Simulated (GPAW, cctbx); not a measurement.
# How far are the atoms of Rb2CdRuF6 from free atoms?

Question: by how much does bonding change the X-ray structure factors of Rb2CdRuF6, how firmly does DFT give the change, and what does a routine refinement make of it?

The cell comes from substitution in a known structure type and wasn't matched to any measured phase. All numbers below are calculated.

### 1. Relax the structure

The density hangs on the geometry, so cell and atoms are relaxed first, with the symmetry held. The cutoff is set higher than for the density because stress converges slowly with plane waves.

Settings: GPAW 26.7.0, PBE, 900 eV, 3×3×3 k-points, Fermi–Dirac width 0.05 eV, BFGS to 0.03 eV/Å.

```text
cell
1.0
     0.000000000    4.774000000    4.774000000
     4.774000000    0.000000000    4.774000000
     4.774000000    4.774000000    0.000000000
Cd Ru Rb F
1 1 2 6
Direct
0.500000000 0.500000000 0.500000000
0.000000000 0.000000000 0.000000000
0.250000000 0.250000000 0.250000000
0.750000000 0.750000000 0.750000000
0.795600000 0.795600000 0.204400000
0.795600000 0.204400000 0.795600000
0.204400000 0.795600000 0.204400000
0.204400000 0.795600000 0.795600000
0.204400000 0.204400000 0.795600000
0.795600000 0.204400000 0.204400000
```

```console
$ OMP_NUM_THREADS=1 mpirun -n 4 gpaw python run.py > gpaw.log
```

```text
BFGS:    0      -42.616576        0.540853
BFGS:    1      -42.639796        0.450851
BFGS:    2      -42.706135        0.365834
BFGS:    3      -42.717628        0.436105
...
BFGS:   12      -43.831192        0.257181
BFGS:   13      -43.830733        0.052989
BFGS:   14      -43.832917        0.001823
cell  6.1382 6.1382 6.1382  60.00 60.00 60.00
volume 163.536 A^3, largest force 0.002 eV/A, largest stress 0.02 GPa
```

The cell moved far, while the k-mesh and basis were chosen for the start, so the final shape may be somewhat biased.

After 14 steps the volume has changed by -24.8 % and the energy by -1.216 eV; the largest stress left is 0.02 GPa. It took 7.7 min on 4 cores of Arm Neoverse V1 (shared host), peak memory 2 GiB.

Relaxed structure: Fm-3m (no. 225), a = 8.6808 Å, b = 8.6808 Å, c = 8.6808 Å, α = 90.00°, β = 90.00°, γ = 90.00°.

| atom | mult. | x | y | z |
| --- | --- | --- | --- | --- |
| Cd1 | 4 | 1/2 | 0 | 0 |
| Ru1 | 4 | 0 | 0 | 0 |
| Rb1 | 8 | 1/4 | 3/4 | 3/4 |
| F1 | 24 | 0 | 0 | 0.7561 |

### 2. Density and charge transfer

X-rays see the whole electron density, so the PAW density is rebuilt with its core regions. Subtracting spherical free atoms from the same code cancels the cores and leaves the deformation density Δρ, the part due to bonding.

Settings: PBE, 550 eV, 4×4×4 k-points, Fermi–Dirac width 0.05 eV; primitive cell of 10 atoms.

```console
$ OMP_NUM_THREADS=1 mpirun -n 4 gpaw python run.py > gpaw.log
```

```text
|iter:   1|       0s |  -47.060546 | -0.38 |       |
|iter:   2|       2s |  -46.079283 | -1.76 | -1.16 |
|iter:   3|       4s |  -43.312880 | -0.61 | -1.21 |
...
|iter:   8|      11s |  -43.263684c| -6.00 | -3.54 |
|iter:   9|      13s |  -43.263696c| -6.93 | -4.10c|
|iter:  10|      14s |  -43.263695c| -7.55c| -4.86c|
```

```text
grid (70, 70, 70)  electrons 220.000  moved by bonding 2.695 e
deformation density beyond 0.5 A of the nuclei: max 1.055, min -1.552 e/A^3
atom        x       y       z   Voronoi charge  moment
Cd1    0.5000  0.5000  0.5000      0.482       0.00
Ru2    0.0000  0.0000  0.0000      0.200       0.00
Rb3    0.2500  0.2500  0.2500      0.190       0.00
Rb4    0.7500  0.7500  0.7500      0.190       0.00
F 5    0.7561  0.7561  0.2439     -0.177       0.00
F 6    0.7561  0.2439  0.7561     -0.177       0.00
F 7    0.2439  0.7561  0.2439     -0.177       0.00
F 8    0.2439  0.7561  0.7561     -0.177       0.00
F 9    0.2439  0.2439  0.7561     -0.177       0.00
F 10   0.7561  0.2439  0.2439     -0.177       0.00
mean inner potential of superposed free atoms 15.247 V
total magnetic moment 0.000 muB
```

Deformation density in a plane through the shortest contact of the Ru atom at the origin, in 0.01 e/Å³ (clipped at ±99); x from -1.6 to 3.7 Å, y from 2.4 down to -2.4 Å:

```text
 -1   0   4  15   .   .  14   4   0  -1  -2  -2  -1  -1   3  12
 -1   0   4  14   .   .  14   4   0  -1  -2  -2  -1  -1   3  13
 -1  -1   2   7   5   6   6   2  -1  -1  -1  -1  -1  -1   0   3
 -1  -1  -1   0  -2  -3   0  -1  -1  -1   0   0   0  -2  -2  -3
  2  -1  -1  -2 -51 -54  -3  -1  -1   2   5   6   3  -2  -5  -9
 10   1 -13  13   .   .  15 -13   0   9   .   .  11   1  -7  -4
  2   0 -48 -99   .   . -99 -50   0   4   .   .   2   2  -7   8
 10   1 -13  13   .   .  15 -13   1  10   .   .  10   1  -7  -4
  2  -1  -1  -2 -52 -52  -3  -1  -1   2   5   6   3  -1  -5  -9
 -1  -1  -1   0  -3  -2   0  -1  -1  -1   0   0  -1  -2  -3  -3
 -1  -1   2   6   7   5   7   2  -1  -1  -1  -1  -1  -1   0   4
 -1   0   4  14   .   .  14   4   0  -1  -2  -2  -1  -1   3  13
 -1   0   4  14   .   .  15   4   0  -1  -2  -2  -1  -1   3  12
```

Atoms in or within 0.15 Å of the plane: Ru (0.0, 0.0), F (2.1, 0.0), F (0.0, 2.1), F (0.0, -2.1) Å. Dots mark points within about 0.45 Å of a nucleus; large values next to them are atomic features.

F gains most (-0.18 e) and Cd loses most (+0.48 e); F is the most electronegative element, but the order of the others doesn't follow electronegativity. Such charges fall far short of formal ones, since overlapping free atoms already put density on their neighbours. Along the shortest contact from the Ru atom at the map's origin, Ru–F at 2.12 Å, Δρ is -0.18 e/Å³ at the midpoint and highest, +0.11, 1.48 Å from Ru (points within 0.5 Å of a nucleus left out): density leaves the middle of this contact. At the midpoints of other shortest contacts it is -0.03 (Cd–F, 2.22 Å), -0.01 (F–F, 2.99 Å) and -0.01 (Rb–F, 3.07 Å) e/Å³. Point values carry grid noise of about 0.01 e/Å³. The run needed 10 iterations, 25 s.

### 3. Structure factors

The Fourier components of Δρ, added to those of the free atoms, give the static X-ray structure factors; the Mott–Bethe relation turns them into the Fourier components V of the potential that fast electrons feel.

```text
static structure factors of the conventional cell: F in electrons, V (Mott-Bethe) in volts
   h  k  l      d  |F| table  |F| free   |F| DFT   change   |V| free  |V| DFT  change %
   1  1  1  5.0119     8.469     8.687     7.646   -1.041     0.170    0.014    -92.0
   0  2  0  4.3404   134.582   134.192   134.740    0.548     1.323    1.250     -5.5
   0  2  2  3.0691   503.740   503.862   501.252   -2.610     5.845    6.017      2.9
   1  3  1  2.6174    17.574    17.621    17.921    0.299     0.054    0.039    -26.7
   2  2  2  2.5059    99.551    98.883   104.049    5.166     1.957    1.730    -11.6
   0  4  0  2.1702   653.904   652.593   656.308    3.715     7.477    7.354     -1.6
   1  3  3  1.9915    23.499    23.312    23.642    0.330     0.179    0.170     -5.1
   0  4  2  1.9411   100.900   100.221   101.535    1.314     1.139    1.104     -3.0
   2  4  2  1.7720   423.549   423.594   423.948    0.354     3.696    3.688     -0.2
   3  3  3  1.6706    27.487    27.220    27.074   -0.146     0.265    0.268      1.1
   1  5  1  1.6706     2.718     2.576     3.895    1.319     0.114    0.139     22.7
   0  4  4  1.5346   547.761   547.241   548.690    1.449     5.463    5.439     -0.4
   1  5  3  1.4673     8.416     8.221     8.541    0.319     0.007    0.011        -
   2  4  4  1.4468    81.119    81.025    82.372    1.348     0.902    0.882     -2.2
```

The largest X-ray change is +5.17 e on 222, 5.2 % of |F|. For electrons V goes as (Z − F)/g², so a change of F counts against Z − F, which is small at low angle and wherever the atoms' terms cancel: |V| of 111 moves by -92.0 % (0.17 to 0.01 V) against -12.0 % in |F|. These compare absolute values; so weak a component may also change sign. The tabulated Hartree–Fock atoms differ from the free DFT atoms by up to 1.31 e, so the choice of reference atom matters too.

### 4. Which functional?

The same geometry is run with other functionals, to see whether the bonding signal is larger than the spread between approximations. Free atoms are LDA for LDA and PBE otherwise. Any other changed setting is in the row's label.

| run | ΔF 222 (e) | ΔF 040 (e) | ΔF 022 (e) | q(F) (e) | moved (e) | time |
| --- | --- | --- | --- | --- | --- | --- |
| PBE | +5.166 | +3.715 | -2.610 | -0.177 | 2.695 | 25 s |
| LDA | +4.703 | +3.093 | -2.607 | -0.173 | 2.505 | 24 s |
| RPBE | +5.457 | +4.142 | -2.530 | -0.176 | 2.841 | 26 s |

At the base's settings ΔF(222) spans +4.703 to +5.457 e, a spread of 15 % of the PBE value; over the three listed reflections the spread is at most 28 %, so the sign holds and the size hangs on the functional. Times are from shared hosts.

### 5. What a spherical-atom refinement makes of it

Routine crystallography fits spherical atoms. To see the bias, intensities are simulated from tabulated atoms plus the DFT change ΔF, so that bonding alone can misfit (5576 reflections of the full sphere, merged to the counts below, to 0.5 Å, 1 % proportional noise plus counting noise, assumed isotropic U as listed, Δρ smeared by the mean U) and refined with cctbx over different ranges.

| range | data | R1 | GooF | U Cd1 (true 0.0076) | U Ru1 (true 0.0079) | U Rb1 (true 0.0084) | U F1 (true 0.0131) | largest shift (Å) | Δρ max, min (e/Å³) |
| --- | --- | --- | --- | --- | --- | --- | --- | --- | --- |
| all data | 181 | 0.0071 | 2.03 | 0.0076 | 0.0079 | 0.0084 | 0.0130 | 0.0001 | 0.57, -1.00 |
| low resolution, d > 0.84 | 48 | 0.0074 | 3.02 | 0.0078 | 0.0080 | 0.0086 | 0.0132 | 0.0002 | 0.34, -0.47 |
| high order, d < 0.75 | 117 | 0.0061 | 1.42 | 0.0076 | 0.0079 | 0.0084 | 0.0130 | 0.0000 | 0.29, -0.58 |
| occupancies free, d > 0.7 | 76 | 0.0067 | 2.50 | 0.0077 | 0.0079 | 0.0085 | 0.0144 | 0.0003 | 0.36, -0.68 |

With all data GooF is 2.03, so the misfit of spherical atoms stands above the noise; the top residual peak lies 0.59 Å from Ru and 1.84 Å from F. No U is off by more than 3 s.u. at low resolution. With Cd1 held at 1 and the scale free, the other occupancies refine to Ru1 0.998(0.003), Rb1 0.999(0.003) and F1 1.026(0.007), on sites that are all full: they absorb part of the misfit, and only ratios to the fixed site mean anything.

### 6. Answer

Bonding moves 2.69 e in the primitive cell of Rb2CdRuF6 and changes the structure factors of the conventional cell in the table above by at most 5.17 e (222, 5.2 %). The shortest bond, Ru–F, has Δρ = -0.18 e/Å³ at its midpoint, a depletion. At the base's settings ΔF(222) spans +4.703 to +5.457 e, a spread of 15 % of the PBE value; over the three listed reflections the spread is at most 28 %, so the sign holds and the size hangs on the functional. With all data GooF is 2.03, so the misfit of spherical atoms stands above the noise. Limits: static density, frozen cores, no spin–orbit coupling.

[Outputs are excerpts: Python notices, other lines and further rows are left out; steps that failed or that the build refused (PBEsol, TPSS) are not shown.]

[Logs are printed without paths, hosts, clocks, repeated set-up lines and the standing remarks that a program may print on its own settings, such as how far it seeks lower states.]
